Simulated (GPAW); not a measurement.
**A Zn chain with one S atom in line: converging a transmission**

Wanted: a convergence study of zero-bias transport through a Zn chain with one S atom in line, with run times.

Main program and level: GPAW 26.7.0; GPAW LCAO, PAW setups; Landauer transmission from Green's functions with principal layers (ASE), zero bias.

Report form: the programs' logs are mostly left out.

## (1) The structure

The cell holds 13 atoms: 12 Zn and 1 S. Cell: a = 9.000 Å, b = 9.000 Å, c = 33.033 Å, α = 90.0°, β = 90.0°, γ = 90.0°. Regions: left lead, 6 atoms (6 Zn); channel, 1 atom (1 S); right lead, 6 atoms (6 Zn). Vacuum lies along a and b. The structure is stacked along c, and the current runs across the ab planes.

## (2) The reference run

All settings start at ordinary values; they are then varied in turn, with meshes following the cell where its length changes.

run.py

```python
import json
import numpy as np
from ase import Atoms
from ase.transport.calculators import TransportCalculator
from gpaw import GPAW, FermiDirac
from gpaw.lcao.tools import get_lcao_hamiltonian
from scipy.linalg import eigh

# The junction with lead layers at both ends, along the third cell vector
device = Atoms(
    ['Zn', 'Zn', 'Zn', 'Zn', 'Zn', 'Zn', 'S', 'Zn', 'Zn', 'Zn', 'Zn', 'Zn', 'Zn'],
    positions=[
        [4.50000, 4.50000, 1.30000],
        [4.50000, 4.50000, 3.90000],
        [4.50000, 4.50000, 6.50000],
        [4.50000, 4.50000, 9.10000],
        [4.50000, 4.50000, 11.70000],
        [4.50000, 4.50000, 14.30000],
        [4.50000, 4.50000, 16.51630],
        [4.50000, 4.50000, 18.73260],
        [4.50000, 4.50000, 21.33260],
        [4.50000, 4.50000, 23.93260],
        [4.50000, 4.50000, 26.53260],
        [4.50000, 4.50000, 29.13260],
        [4.50000, 4.50000, 31.73260]],
    cell=[[9.0, 0.0, 0.0], [0.0, 9.0, 0.0], [0.0, 0.0, 33.0326]],
    pbc=True)

# One principal layer of the lead: the first 4 atoms of the device
lead = Atoms(
    ['Zn', 'Zn', 'Zn', 'Zn'],
    positions=[
        [4.50000, 4.50000, 1.30000],
        [4.50000, 4.50000, 3.90000],
        [4.50000, 4.50000, 6.50000],
        [4.50000, 4.50000, 9.10000]],
    cell=[[9.0, 0.0, 0.0], [0.0, 9.0, 0.0], [0.0, 0.0, 10.4]],
    pbc=True)

settings = dict(mode='lcao', basis='dzp', xc='PBE', h=0.2,
                occupations=FermiDirac(0.1), maxiter=250,
                mixer=dict(beta=0.1, nmaxold=8, weight=100.0),
                convergence=dict(density=0.0001))
energies = np.arange(-2, 2 + 1e-9, 0.05)
eta = 0.0001
n1, n2 = 1, 1
# k and -k transmit alike, so half of the mesh across the current serves
mesh = [(i, j) for i in range(n1) for j in range(n2) if (i, j) <= (-i % n1, -j % n2)]
weights = np.array([1 if (i, j) == (-i % n1, -j % n2) else 2 for i, j in mesh]) / (n1 * n2)

# [... helper functions left out ...]
fermi_lead = ground_state(lead, (1, 1, 11), 'lead.txt')
fermi_device = ground_state(device, (1, 1, 3), 'device.txt')
# [... loop over the mesh left out, but for ...]
        # Shift the lead onto the potential of the device's first layer
        shift = ((H[:, 0, 0] - H0[:, 0, 0]) / S0[0, 0]).real.mean()
# [...]
kT = 8.617333e-5 * 500
bias = [0.1, 0.2, 0.5, 1.0, 1.5, 2.0]
# [... integrals and printing left out ...]
```

Launch:

```
$ OMP_NUM_THREADS=1 OPENBLAS_NUM_THREADS=2 python run.py
```

The job ended after 52 s (2 threads of Intel Xeon 6975P-C (Granite Rapids), shared host; peak memory 1.1 GiB).

Numbers from this step:

- conductance: 0.3394 G₀
- largest coupling past the next principal layer: 2.45e-7 eV
- largest misfit of the first principal layer: 0.09139 eV
- shift that aligns the lead: 0.04480 eV
- basis functions of the junction: 265
- basis functions of a principal layer: 84
- transmission at the Fermi level (one spin): 0.3594
- open channels of the lead at the Fermi level (one spin): 1

One spin. The transmission, zone mean by energy, zero at the Fermi level:

| energy (eV) | transmission, zone mean |
| --- | --- |
| -2.00 | 0.497 |
| -1.85 | 0.505 |
| -1.70 | 0.511 |
| -1.60 | 0.515 |
| -1.45 | 0.521 |
| -1.30 | 0.525 |
| -1.15 | 0.529 |
| -1.05 | 0.530 |
| -0.90 | 0.531 |
| -0.75 | 0.529 |
| -0.60 | 0.523 |
| -0.50 | 0.515 |
| -0.35 | 0.497 |
| -0.20 | 0.463 |
| -0.05 | 0.396 |
| 0.00 | 0.359 |
| 0.05 | 0.310 |
| 0.20 | 4.4e-7 |
| 0.35 | 9.9e-4 |
| 0.50 | 0.00362 |
| 0.60 | 0.00746 |
| 0.75 | 0.0183 |
| 0.90 | 0.950 |
| 1.05 | 0.933 |
| 1.15 | 0.936 |
| 1.30 | 0.956 |
| 1.45 | 0.995 |
| 1.60 | 1.04 |
| 1.70 | 1.08 |
| 1.85 | 1.14 |
| 2.00 | 1.20 |

Crossings of the lead's bands, unfolded to its shortest repeat. The open channels, zone mean by energy, zero at the Fermi level:

| energy (eV) | open channels, zone mean |
| --- | --- |
| -2.00 | 1 |
| -1.90 | 1 |
| -1.80 | 1 |
| -1.70 | 1 |
| -1.55 | 1 |
| -1.45 | 1 |
| -1.35 | 1 |
| -1.25 | 1 |
| -1.15 | 1 |
| -1.05 | 1 |
| -0.90 | 1 |
| -0.80 | 1 |
| -0.70 | 1 |
| -0.60 | 1 |
| -0.50 | 1 |
| -0.40 | 1 |
| -0.25 | 1 |
| -0.15 | 1 |
| -0.05 | 1 |
| 0.00 | 1 |
| 0.05 | 1 |
| 0.15 | 1 |
| 0.25 | 0 |
| 0.40 | 2 |
| 0.50 | 2 |
| 0.60 | 2 |
| 0.70 | 2 |
| 0.80 | 3 |
| 0.90 | 3 |
| 1.05 | 3 |
| 1.15 | 3 |
| 1.25 | 3 |
| 1.35 | 3 |
| 1.45 | 3 |
| 1.55 | 3 |
| 1.70 | 3 |
| 1.80 | 3 |
| 1.90 | 3 |
| 2.00 | 3 |

Not self-consistent under bias; the bias window is split evenly. Current through one cell, from the zero-bias transmission against bias:

| bias (V) | current through one cell, from the zero-bias transmission (μA) |
| --- | --- |
| 0.100 | 2.61 |
| 0.200 | 5.10 |
| 0.500 | 11.4 |
| 1.000 | 21.1 |
| 1.500 | 32.5 |
| 2.000 | 57.4 |

Couplings past the next layer reach 2.4e-7 eV, small enough to drop; the matrix elements of the cell's first layer differ from the bulk lead's by up to 0.091 eV. That layer keeps its own values in the calculation, and only beyond it is the lead taken as perfect. The Fermi levels of lead and junction count from different zeros of potential, one for each periodic cell; with both set to zero, the small remaining shift is what aligns them. By hand: G = 0.3394 × 77.48 μS = 26.3 μS, a resistance of 38.0 kΩ; at 0.1 V a linear junction would pass 2.63 μA, and the integral over the bias window gives 2.61 μA.

## (3) Energy step: de = 0.2

The thermal integrals interpolate T(E), so the step must resolve what lies within a few kT of the Fermi level.

Edit run.py of step 2 so:

```diff
@@ -43,3 +43,3 @@
                 convergence=dict(density=0.0001))
-energies = np.arange(-2, 2 + 1e-9, 0.05)
+energies = np.arange(-2, 2 + 1e-9, 0.2)
 eta = 0.0001
```

Wall time 48 s (2 threads); peak memory 1.1 GiB.

Numbers from this step:

```yaml
conductance: 0.2232 G₀
```

One spin. Table of transmission, zone mean by energy, zero at the Fermi level:

| energy (eV) | transmission, zone mean |
| --- | --- |
| -2.00 | 0.497 |
| -1.80 | 0.507 |
| -1.60 | 0.515 |
| -1.40 | 0.522 |
| -1.20 | 0.528 |
| -1.00 | 0.530 |
| -0.80 | 0.530 |
| -0.60 | 0.523 |
| -0.40 | 0.504 |
| -0.20 | 0.463 |
| 0.00 | 0.359 |
| 0.20 | 4.4e-7 |
| 0.40 | 0.00160 |
| 0.60 | 0.00746 |
| 0.80 | 0.974 |
| 1.00 | 0.936 |
| 1.20 | 0.940 |
| 1.40 | 0.980 |
| 1.60 | 1.04 |
| 1.80 | 1.12 |
| 2.00 | 1.20 |

Not self-consistent under bias; the bias window is split evenly. Current through one cell, from the zero-bias transmission against bias:

| bias (V) | current through one cell, from the zero-bias transmission (μA) |
| --- | --- |
| 0.100 | 1.72 |
| 0.200 | 3.40 |
| 0.500 | 8.62 |
| 1.000 | 18.2 |
| 1.500 | 30.6 |
| 2.000 | 56.5 |

The conductance, 0.223 G₀, lies 34 % below that of the base run. At 0.2 eV T drops to or jumps from 4.4e-7 where the lead's channel count changes: a band edge of the lead lies in the thermal window, and enters the average.

## (4) Varying the energy step: de = 0.1

Edit run.py of step 3 so:

```diff
@@ -43,3 +43,3 @@
                 convergence=dict(density=0.0001))
-energies = np.arange(-2, 2 + 1e-9, 0.2)
+energies = np.arange(-2, 2 + 1e-9, 0.1)
 eta = 0.0001
```

Run time: 48 s. Hardware: 2 threads; peak memory 1.1 GiB.

Numbers from this step:

- conductance: 0.3260 G₀

One spin. Transmission, zone mean against energy, zero at the Fermi level:

energy (eV), transmission, zone mean and a bar:
```
    -2.00       0.50 ############
    -1.90       0.50 #############
    -1.70       0.51 #############
    -1.60       0.52 #############
    -1.40       0.52 #############
    -1.30       0.53 #############
    -1.20       0.53 #############
    -1.00       0.53 #############
    -0.90       0.53 #############
    -0.80       0.53 #############
    -0.60       0.52 #############
    -0.50       0.52 #############
    -0.30       0.49 ############
    -0.20       0.46 ############
    -0.10       0.42 ###########
     0.00       0.36 #########
     0.10       0.24 ######
     0.20       0.00 
     0.30       0.00 
     0.50       0.00 
     0.60       0.01 
     0.80       0.97 ########################
     0.90       0.95 ########################
     1.00       0.94 #######################
     1.20       0.94 ########################
     1.30       0.96 ########################
     1.40       0.98 #########################
     1.60       1.04 ##########################
     1.70       1.08 ###########################
     1.90       1.16 #############################
     2.00       1.20 ##############################
```

Not self-consistent under bias; the bias window is split evenly. Table of current through one cell, from the zero-bias transmission by bias:

```csv
bias (V),"current through one cell, from the zero-bias transmission (μA)"
0.100,2.50
0.200,4.83
0.500,10.7
1.000,20.4
1.500,32.1
2.000,57.4
```

The conductance, 0.326 G₀, lies 3.9 % below that of the base run. At 0.2 eV T drops to or jumps from 4.4e-7 where the lead's channel count changes: a band edge of the lead lies in the thermal window, and enters the average.

## (5) Energy step: de = 0.025

Edit run.py of step 4 so:

```diff
@@ -43,3 +43,3 @@
                 convergence=dict(density=0.0001))
-energies = np.arange(-2, 2 + 1e-9, 0.1)
+energies = np.arange(-2, 2 + 1e-9, 0.025)
 eta = 0.0001
```

Wall time 52 s (2 threads); peak memory 1.1 GiB.

One spin. The transmission, zone mean by energy, zero at the Fermi level:

```csv
energy (eV),"transmission, zone mean"
-2.000,0.497
-1.900,0.502
-1.800,0.507
-1.700,0.511
-1.600,0.515
-1.500,0.519
-1.400,0.522
-1.300,0.525
-1.200,0.528
-1.100,0.529
-1.000,0.530
-0.900,0.531
-0.800,0.530
-0.700,0.527
-0.600,0.523
-0.500,0.515
-0.400,0.504
-0.300,0.488
-0.200,0.463
-0.100,0.424
0.000,0.359
0.100,0.239
0.200,4.4e-7
0.300,5.1e-4
0.400,0.00160
0.500,0.00362
0.600,0.00746
0.700,0.0139
0.800,0.974
0.900,0.950
1.000,0.936
1.100,0.933
1.200,0.940
1.300,0.956
1.400,0.980
1.500,1.01
1.600,1.04
1.700,1.08
1.800,1.12
1.900,1.16
2.000,1.20
```

The conductance, 0.342 G₀, lies 0.7 % above that of the base run.

## (6) Varying the energy step: de = 0.0125

Edit run.py of step 5 so:

```diff
@@ -43,3 +43,3 @@
                 convergence=dict(density=0.0001))
-energies = np.arange(-2, 2 + 1e-9, 0.025)
+energies = np.arange(-2, 2 + 1e-9, 0.0125)
 eta = 0.0001
```

Elapsed: 65 s, on 2 threads; peak memory 1.1 GiB.

The conductance, 0.342 G₀, lies 0.9 % above that of the base run.

## (7) Convergence in the energy step

The runs and the base run on one axis.

This step: convergence of the conductance (GPAW 26.7.0).

Table of conductance by energy step:

```
energy step (eV)  conductance (G₀)
          0.0125             0.342
          0.0250             0.342
          0.0500             0.339
          0.1000             0.326
          0.2000             0.223
```

## (8) Density threshold: conv = 0.1

The Hamiltonian is taken from the last density. The density threshold is one of the tests that end the cycle; the energy must settle too, so a loose value may not be the test that decides.

This step: GPAW LCAO, PAW setups; Landauer transmission from Green's functions with principal layers (ASE), zero bias (GPAW 26.7.0).

Edit run.py of step 6 so:

```diff
@@ -42,4 +42,4 @@
                 mixer=dict(beta=0.1, nmaxold=8, weight=100.0),
-                convergence=dict(density=0.0001))
-energies = np.arange(-2, 2 + 1e-9, 0.0125)
+                convergence=dict(density=0.1))
+energies = np.arange(-2, 2 + 1e-9, 0.05)
 eta = 0.0001
```

Run time: 40 s. Hardware: 2 threads; peak memory 1.1 GiB.

This step gave:

- conductance: 0.3627 G₀
- largest misfit of the first principal layer: 0.1454 eV
- shift that aligns the lead: 0.01027 eV
- transmission at the Fermi level (one spin): 0.3919

One spin. Transmission, zone mean against energy, zero at the Fermi level:

energy (eV), transmission, zone mean and a bar:
```
    -2.00       0.50 #############
    -1.85       0.51 #############
    -1.70       0.51 #############
    -1.60       0.52 #############
    -1.45       0.52 #############
    -1.30       0.53 #############
    -1.15       0.53 #############
    -1.05       0.53 #############
    -0.90       0.53 #############
    -0.75       0.54 ##############
    -0.70       0.54 ##############
    -0.60       0.54 #############
    -0.50       0.53 #############
    -0.35       0.52 #############
    -0.20       0.50 ############
    -0.05       0.43 ###########
     0.00       0.39 ##########
     0.05       0.33 ########
     0.20       0.00 
     0.35       0.00 
     0.50       0.00 
     0.60       0.01 
     0.75       0.56 ##############
     0.90       0.87 ######################
     1.05       0.89 ######################
     1.15       0.90 #######################
     1.30       0.93 #######################
     1.45       0.98 #########################
     1.60       1.03 ##########################
     1.70       1.07 ###########################
     1.85       1.13 ############################
     2.00       1.19 ##############################
```

Not self-consistent under bias; the bias window is split evenly. The current through one cell, from the zero-bias transmission by bias:

```
bias (V)  current through one cell, from the zero-bias transmission (μA)
   0.100                                                            2.78
   0.200                                                            5.41
   0.500                                                            12.0
   1.000                                                            22.2
   1.500                                                            34.6
   2.000                                                            59.6
```

The conductance, 0.363 G₀, lies 6.8 % above that of the base run. At 0.2 eV T drops to or jumps from 7.4e-8 where the lead's channel count changes: a band edge of the lead lies in the thermal window, and enters the average.

## (9) Density threshold: conv = 0.01

Edit run.py of step 8 so:

```diff
@@ -42,3 +42,3 @@
                 mixer=dict(beta=0.1, nmaxold=8, weight=100.0),
-                convergence=dict(density=0.1))
+                convergence=dict(density=0.01))
 energies = np.arange(-2, 2 + 1e-9, 0.05)
```

Elapsed: 42 s, on 2 threads; peak memory 1.1 GiB.

One spin. Table of transmission, zone mean by energy, zero at the Fermi level:

```csv
energy (eV),"transmission, zone mean"
-2.00,0.500
-1.90,0.505
-1.80,0.509
-1.70,0.513
-1.55,0.518
-1.45,0.521
-1.35,0.524
-1.25,0.526
-1.15,0.529
-1.05,0.531
-0.90,0.534
-0.80,0.535
-0.70,0.536
-0.60,0.535
-0.50,0.533
-0.40,0.527
-0.25,0.507
-0.15,0.481
-0.05,0.432
0.00,0.392
0.05,0.332
0.15,0.0613
0.25,6.9e-5
0.40,0.00104
0.50,0.00297
0.60,0.00667
0.70,0.0126
0.80,0.833
0.90,0.869
1.05,0.885
1.15,0.900
1.25,0.920
1.35,0.945
1.45,0.976
1.55,1.01
1.70,1.07
1.80,1.11
1.90,1.15
2.00,1.19
```

Not self-consistent under bias; the bias window is split evenly. Table of current through one cell, from the zero-bias transmission by bias:

| bias (V) | current through one cell, from the zero-bias transmission (μA) |
| --- | --- |
| 0.100 | 2.78 |
| 0.200 | 5.41 |
| 0.500 | 12.0 |
| 1.000 | 22.2 |
| 1.500 | 34.6 |
| 2.000 | 59.6 |

The conductance, 0.363 G₀, lies 6.8 % above that of the base run. At 0.2 eV T drops to or jumps from 7.4e-8 where the lead's channel count changes: a band edge of the lead lies in the thermal window, and enters the average.

## (10) Density threshold: conv = 0.001

Edit run.py of step 9 so:

```diff
@@ -42,3 +42,3 @@
                 mixer=dict(beta=0.1, nmaxold=8, weight=100.0),
-                convergence=dict(density=0.01))
+                convergence=dict(density=0.001))
 energies = np.arange(-2, 2 + 1e-9, 0.05)
```

Elapsed: 44 s, on 2 threads; peak memory 1.1 GiB.

One spin. Table of transmission, zone mean by energy, zero at the Fermi level:

energy (eV), transmission, zone mean and a bar:
```
    -2.00       0.50 ############
    -1.85       0.50 #############
    -1.70       0.51 #############
    -1.60       0.51 #############
    -1.45       0.52 #############
    -1.30       0.52 #############
    -1.15       0.53 #############
    -1.05       0.53 #############
    -0.90       0.53 #############
    -0.75       0.53 #############
    -0.60       0.52 #############
    -0.50       0.52 #############
    -0.35       0.50 ############
    -0.20       0.46 ############
    -0.05       0.40 ##########
     0.00       0.36 #########
     0.05       0.31 ########
     0.20       0.00 
     0.35       0.00 
     0.50       0.00 
     0.60       0.01 
     0.75       0.02 
     0.90       0.95 ########################
     1.05       0.93 #######################
     1.15       0.93 #######################
     1.30       0.96 ########################
     1.45       0.99 #########################
     1.60       1.04 ##########################
     1.70       1.08 ###########################
     1.85       1.14 ############################
     2.00       1.20 ##############################
```

The conductance equals that of the base run to 0.2 %.

## (11) Density threshold: conv = 1e-06

Edit run.py of step 10 so:

```diff
@@ -42,3 +42,3 @@
                 mixer=dict(beta=0.1, nmaxold=8, weight=100.0),
-                convergence=dict(density=0.001))
+                convergence=dict(density=1e-06))
 energies = np.arange(-2, 2 + 1e-9, 0.05)
```

It took 59 s on 2 threads; peak memory 1.1 GiB.

The conductance equals that of the base run to 0.2 %.

## (12) Convergence in the density threshold

This step: convergence of the conductance (GPAW 26.7.0).

The conductance by log10 of the density threshold:

```csv
log10 of the density threshold,conductance (G₀)
-6.00,0.339
-4.00,0.339
-3.00,0.340
-2.00,0.363
-1.00,0.363
```

(Part 1 of 3 ends here.)

[Logs are printed without paths, hosts, clocks, repeated set-up lines and the standing remarks that a program may print on its own settings, such as how far it seeks lower states.]

[Hosts, paths, dates, database ids (printed as entryN), source tags and the programs' standing remarks are cut or masked in the printed files.]
